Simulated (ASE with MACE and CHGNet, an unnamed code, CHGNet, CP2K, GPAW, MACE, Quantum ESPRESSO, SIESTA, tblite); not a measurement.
# Machine-learned potentials on W(100)/Au(100) interface (51 atoms): settings against a plane-wave reference

Wanted: machine-learned potentials inputs and outputs for W(100)/Au(100) interface (51 atoms), checked against a plane-wave reference.

Program: ASE with MACE and CHGNet. Level of theory: the method is named at each step. Results are calculated unless marked as measured.

### Step 1. Set-up

The cell holds 51 atoms: 24 W and 27 Au. Its edges and angles: a = 8.952 Å, b = 8.952 Å, c = 22.049 Å, α = 90.0°, β = 90.0°, γ = 90.0°. Bcc W(100), 3 repeat layers, 8 surface cells, strained +0.00 and +0.00 %; fcc Au(100), 3 layers, 9 cells, +3.48 and +3.48 %; outer planes 2.92 Å apart, 12 Å of vacuum above; not relaxed, displaced by a Gaussian of 0.02 Å. Then every atom was moved at random, 0.05 Å r.m.s. a Cartesian component. Regions: W, 24 atoms (24 W); Au, 27 atoms (27 Au). Vacuum lies along c.

The yardstick, on the same geometry:

* method: Kohn-Sham DFT, PBE, SSSP efficiency 1.3.0 pseudopotentials, plane waves (Quantum ESPRESSO 7.5); sssp-pbe-1.3.0-efficiency, cutoffs 45/360 Ry, Γ point
* r.m.s. force component: 0.64 eV/Å
* longest force: 2.056 eV/Å
* time: 9.9 min on 4 MPI ranks of Arm Neoverse V1, shared host
* CPU time: 40 min

### Step 2. MACE MP-0b3 medium potential

Method: machine-learned interatomic potential MACE MP-0b3 medium, trained on PBE(+U) plane-wave data.

run.py reads:

```python
import numpy as np
from ase.io import read
import mlip  # loads the published weights by name

atoms = read("structure.xyz")
atoms.calc = mlip.calc("mace-mp-0b3-medium")
energy = atoms.get_potential_energy()
forces = atoms.get_forces()
print(f"energy {energy:.6f} eV")
print("forces (eV/A)")
for i, (a, f) in enumerate(zip(atoms, forces)):
    print(f"{i:4d} {a.symbol:2s} {f[0]:10.5f} {f[1]:10.5f} {f[2]:10.5f}")
```

structure.xyz reads:

```xyz
51
Lattice="8.95200 0.00000 0.00000 0.00000 8.95200 0.00000 0.00000 0.00000 22.04922" Properties=species:S:1:pos:R:3 pbc="T T T"
W 6.64668 6.77550 5.97071
W 6.81901 4.45550 7.52408
W 6.70782 6.67488 9.12000
W 6.61589 2.21105 6.05494
W 6.74587 8.94412 7.56862
W 6.80450 2.29538 9.15307
W 4.37413 4.49963 6.03575
W 4.42157 2.32913 7.65196
W 4.48800 4.49569 9.08538
W 4.47143 0.08755 6.04568
W 4.49847 6.78114 7.61404
W 4.42256 0.04467 9.28338
W 2.24713 6.73522 5.98217
W 2.17462 4.53383 7.48836
W 2.28571 6.61562 9.19849
W 2.20944 2.20568 5.94998
W 2.28589 8.91637 7.52849
W 2.14481 2.24382 9.21525
W 0.05577 4.52882 6.01569
W 8.89856 2.26871 7.55980
W 8.92908 4.41414 9.11735
W 8.91118 8.91539 5.91051
W 8.88710 6.72653 7.54943
W 8.92013 8.86024 9.18372
Au 3.50963 7.33106 12.07658
Au 5.11186 8.79221 14.08195
Au 6.46603 7.28809 16.10056
Au 3.59933 1.33483 12.06489
Au 5.12126 2.76608 14.06123
Au 6.62591 1.38308 15.99605
Au 3.54598 4.26079 12.18131
Au 4.92190 5.83823 14.13289
Au 6.52869 4.31406 15.96430
Au 6.62430 7.25488 12.05365
Au 8.04185 8.81110 13.99398
Au 0.56675 7.25443 16.16186
Au 6.55913 1.32543 12.12509
Au 8.04776 2.77306 14.12054
Au 0.58662 1.31254 16.09814
Au 6.50327 4.26992 12.00558
Au 8.06862 5.75596 14.07600
Au 0.59540 4.32408 16.07079
Au 0.58636 7.28093 12.10414
Au 2.03694 8.83491 14.04138
Au 3.45037 7.28156 15.96518
Au 0.66012 1.35524 12.16213
Au 2.16379 2.82856 13.99707
Au 3.50909 1.41442 15.88867
Au 0.56711 4.21317 12.13501
Au 1.99916 5.82757 14.06057
Au 3.56898 4.36464 16.11181
```

The run is started by

```
> OMP_NUM_THREADS=1 python run.py > output.txt
```

Log:

```text
energy -346.696639 eV
forces (eV/A)
   0 W     0.01547   -0.43936   -0.56975
   1 W    -1.52460    0.49931   -0.63892
   2 W    -0.08844    0.15603    2.39357
   3 W     0.19083    0.05317   -1.07779
   4 W    -0.43823    0.35006    0.42677
   5 W    -1.01568   -0.56978    2.43344
   6 W     0.91560    0.11607   -0.95271
   7 W    -0.31795   -0.86217    0.21012
   8 W    -0.11920    0.33765    2.62721
   9 W     0.13492   -0.13636   -0.67098
  10 W    -0.26478   -0.01826   -0.11309
  11 W     0.01828    0.20788    1.22015
  12 W     0.02157    0.27447   -0.50619
  13 W     0.58411   -0.76747    0.57005
  14 W    -0.45463    0.79458    1.69469
  15 W    -0.08347   -0.10511    0.25122
  16 W    -0.95928    0.44730    0.30726
  17 W     0.13347   -0.37024    1.20034
  18 W    -0.54243   -0.37735   -1.69219
  19 W     1.18223   -1.48989   -0.75481
  20 W     0.64147    0.68354    2.97446
  21 W     0.38583    0.24697    0.31621
  22 W     0.85073    0.40251    0.12305
  23 W     0.68231    0.48878    1.50807
[...]
43 Au    0.03814   -0.39066    0.50134
  44 Au    0.09499    0.41882    0.62601
  45 Au   -0.29612   -0.21279   -2.19755
  46 Au   -0.61972    0.28735    0.88278
  47 Au    0.18401   -0.32197    0.90783
  48 Au   -0.25687    0.34034   -1.62484
  49 Au    0.01990   -0.20001    0.12130
  50 Au   -0.14708   -0.24642    0.11353
```

Banners, paths, timers and routine set-up lines are dropped from the logs unmarked, and long logs keep their key lines alone; longer cuts are marked.

Compared with the plane-wave run:

- r.m.s. force component: 0.8003 eV/Å
- r.m.s. difference of force components: 864.6 meV/Å
- longest difference of force vectors: 3346 meV/Å
- force difference over r.m.s. force: 135.1 %
- slope of forces against the reference's: 0.3693
- correlation of force components: 0.2953

Length of the force difference by element (eV/Å):

```tsv
element	atoms	mean	most
Au	27	0.50	1.0
W	24	1.9	3.3
```

A closer look about Au41, picked at random: 13 atoms, nearest first, numbered in the order of the input, with positions taken from that point.

```tsv
atom	x	y	z	distance (Å)	Fx	Fy	Fz (eV/Å)
Au41	0.00	0.00	0.00	0.00	-0.41	0.30	0.17
Au33	-1.54	-1.44	1.89	2.83	-0.01	0.25	0.49
Au42	1.48	-1.43	1.99	2.87	0.07	-0.19	0.17
Au49	1.45	-1.54	-1.94	2.87	-0.26	0.34	-1.62
Au50	2.88	0.07	-0.02	2.88	0.02	-0.20	0.12
Au43	1.47	1.52	-1.97	2.89	0.05	0.10	-1.95
Au34	-1.44	1.50	-2.02	2.90	-0.34	-0.27	-1.09
Au36	1.45	1.50	2.09	2.95	-0.25	0.22	-0.15
Au38	-0.02	-2.98	0.04	2.98	0.41	0.44	-0.13
Au40	-1.57	-1.49	-2.07	2.99	0.01	0.14	-1.50
Au27	-1.60	1.53	2.02	3.00	0.31	0.00	-0.10
Au35	-0.03	3.06	-0.08	3.06	0.03	-0.55	0.72
Au32	-3.15	0.08	0.06	3.15	0.72	-0.03	-0.48
```

Atoms are counted from 1 here, from 0 in the log.

Forces lie 135 % from the reference's.

The difference per atom is largest on W (1.9 eV/Å on average, against 0.50 on Au).

### Step 3. CHGNet 0.3.0 potential

Method: machine-learned interatomic potential CHGNet 0.3.0, trained on PBE(+U) plane-wave data.

run.py, as its differences from that of step 2:

```diff
@@ -5,3 +5,3 @@
 atoms = read("structure.xyz")
-atoms.calc = mlip.calc("mace-mp-0b3-medium")
+atoms.calc = mlip.calc("chgnet-0.3.0")
 energy = atoms.get_potential_energy()
```

structure.xyz is that of step 2.

Log:

```text
CHGNet v0.3.0 initialized with 412,525 parameters
CHGNet will run on cpu
energy -364.179596 eV
forces (eV/A)
   0 W     0.17285   -0.10563    0.71909
   1 W    -1.35051    0.47210   -0.36328
   2 W    -0.06625    0.15884    0.66966
   3 W     0.11390    0.00866    0.31636
   4 W    -0.39702    0.35299    0.25851
   5 W    -0.65699   -0.35883    0.75030
   6 W     0.46609    0.05695    0.39478
   7 W    -0.04819   -0.82256   -0.07905
   8 W     0.00100    0.25338    0.86079
   9 W     0.10415   -0.03193    0.39386
  10 W    -0.12490   -0.27277   -0.13476
  11 W    -0.13722    0.06857   -0.10665
  12 W    -0.09240    0.20414    0.55112
  13 W     0.48335   -0.48103    0.64541
  14 W    -0.18534    0.66353    0.21257
  15 W     0.00295   -0.09755    1.17952
  16 W    -0.84023    0.47899    0.50798
  17 W     0.11272   -0.36164   -0.00653
  18 W    -0.33252   -0.20258   -0.27538
  19 W     1.03082   -1.16591   -0.46660
  20 W     0.37958    0.31688    1.07360
  21 W     0.12782    0.10371    1.31128
  22 W     0.71084    0.43232   -0.08613
  23 W     0.51012    0.32599    0.11158
[...]
43 Au    0.02416   -0.26525    0.16071
  44 Au    0.02761    0.13238    0.20916
  45 Au   -0.04782   -0.17491   -1.36774
  46 Au   -0.33991    0.13512    0.54201
  47 Au    0.05952   -0.12854    0.42915
  48 Au   -0.19635    0.14925   -0.92165
  49 Au   -0.01732   -0.04718    0.10455
  50 Au   -0.07867   -0.06764   -0.17628
```

Numbers from this run, and their distance from the reference:

```
r.m.s. force component                  : 0.4479 eV/Å
r.m.s. difference of force components   : 428.8 meV/Å
longest difference of force vectors     : 1577 meV/Å
force difference over r.m.s. force      : 67 %
slope of forces against the reference's : 0.5204
correlation of force components         : 0.7436
```

Against the first run (135 %), the force difference from the reference is 67 %.

The difference per atom is largest on W (0.95 eV/Å on average, against 0.31 on Au).

### Step 4. MACE MP-0b2 small potential

Method: machine-learned interatomic potential MACE MP-0b2 small, trained on PBE(+U) plane-wave data.

run.py, as its differences from that of step 3:

```diff
@@ -5,3 +5,3 @@
 atoms = read("structure.xyz")
-atoms.calc = mlip.calc("chgnet-0.3.0")
+atoms.calc = mlip.calc("mace-mp-0b2-small")
 energy = atoms.get_potential_energy()
```

structure.xyz is that of step 3.

Log:

```text
energy -349.953083 eV
forces (eV/A)
   0 W     0.00700   -0.74431   -0.48188
   1 W    -2.03852    0.76855   -0.38748
   2 W     0.14891    0.26805    1.65144
   3 W     0.13456    0.32174   -1.35350
   4 W    -0.60255    0.42072    1.52226
   5 W    -1.19814   -0.70436    1.84988
   6 W     1.46001    0.28876   -1.08034
   7 W    -0.10631   -1.33546    0.54018
   8 W    -0.24733    0.28207    2.49444
   9 W     0.15544   -0.25032   -0.81034
  10 W    -0.51039    0.08677    0.06817
  11 W     0.29794   -0.07504   -0.21124
  12 W    -0.01702    0.34799   -0.57631
  13 W     0.70678   -1.15418    1.85029
  14 W    -0.74747    1.00060    0.85910
  15 W    -0.01120   -0.01344    0.38417
  16 W    -1.37969    0.59582    1.95429
  17 W     0.43659   -0.19572    0.25979
  18 W    -0.80004   -0.50611   -1.75923
  19 W     1.12438   -1.67971   -0.51347
  20 W     0.59509    0.72978    2.24503
  21 W     0.57759    0.48604    0.62880
  22 W     1.25988    0.25233    0.39801
  23 W     0.69584    0.72502    0.76024
[...]
43 Au    0.09127   -0.37106    0.74600
  44 Au    0.13591    0.37935    0.58153
  45 Au   -0.33076   -0.21237   -2.39598
  46 Au   -0.61172    0.23999    0.90651
  47 Au    0.18663   -0.28564    0.90229
  48 Au   -0.14386    0.34058   -1.30950
  49 Au    0.06344   -0.19407    0.19251
  50 Au   -0.12928   -0.24291   -0.03994
```

Against the reference:

* r.m.s. force component: 0.8117 eV/Å
* r.m.s. difference of force components: 804 meV/Å
* longest difference of force vectors: 3012 meV/Å
* force difference over r.m.s. force: 125.6 %
* slope of forces against the reference's: 0.5152
* correlation of force components: 0.4062

Against the first run (135 %), the force difference from the reference is 126 %.

The difference per atom is largest on W (1.8 eV/Å on average, against 0.46 on Au).

### Step 5. All runs compared

Differences are against the plane-wave reference, forces as r.m.s. over components; share is that over the reference's r.m.s. force, slope the least-squares factor from reference forces to these. Total energies of different programs have different zeros and aren't compared.

```tsv
run	Δ force, r.m.s. (meV/Å)	share (%)	slope	cores	CPU time	memory (GiB)
reference	-	-	-	4	40 min	6.2
MACE MP-0b3 medium potential	865	135	0.369	1	-	-
CHGNet 0.3.0 potential	429	67.0	0.520	1	-	-
MACE MP-0b2 small potential	804	126	0.515	1	-	-
```

CPU time is summed over cores on a shared host, where runs went side by side, so it is rough. Memory under MPI is the largest rank's times the ranks.

### Step 6. Summary of results

* nearest in forces: CHGNet 0.3.0 potential, 67 %

In words: Machine-learned potentials differ by 67 % (CHGNet 0.3.0 potential) to 135 % (MACE MP-0b3 medium potential); they were trained on other programs' data. Among those trained on PBE data the slope goes as low as 0.37, with a correlation of 0.30, so directions differ as well as sizes. The electron count is odd in QE PBE, sssp-1.3.0-efficiency, 45/360 Ry, and they have no spin polarisation, so the unpaired electron is spread evenly over both spins. Machine-learned potentials mimic data converged in k, so the reference's own k-point error enters their differences. The host structure and its lattice constant were typed by rule, without a check against the phase diagram. The electronic-structure runs sample only Γ, in a cell whose shortest periodic width is 9 Å, which is coarse for a cell with partly filled levels. Spin–orbit coupling is left out, which matters for the levels of the heavy elements.

[Also dropped from logs without a mark: logging warnings of Python, and SIESTA's first energy breakdown and zero terms.]

[Logs are printed without paths, hosts, clocks, repeated set-up lines and the standing remarks that a program may print on its own settings, such as how far it seeks lower states.]

[Hosts, paths, dates, database ids (printed as entryN), source tags and the programs' standing remarks are cut or masked in the printed files.]
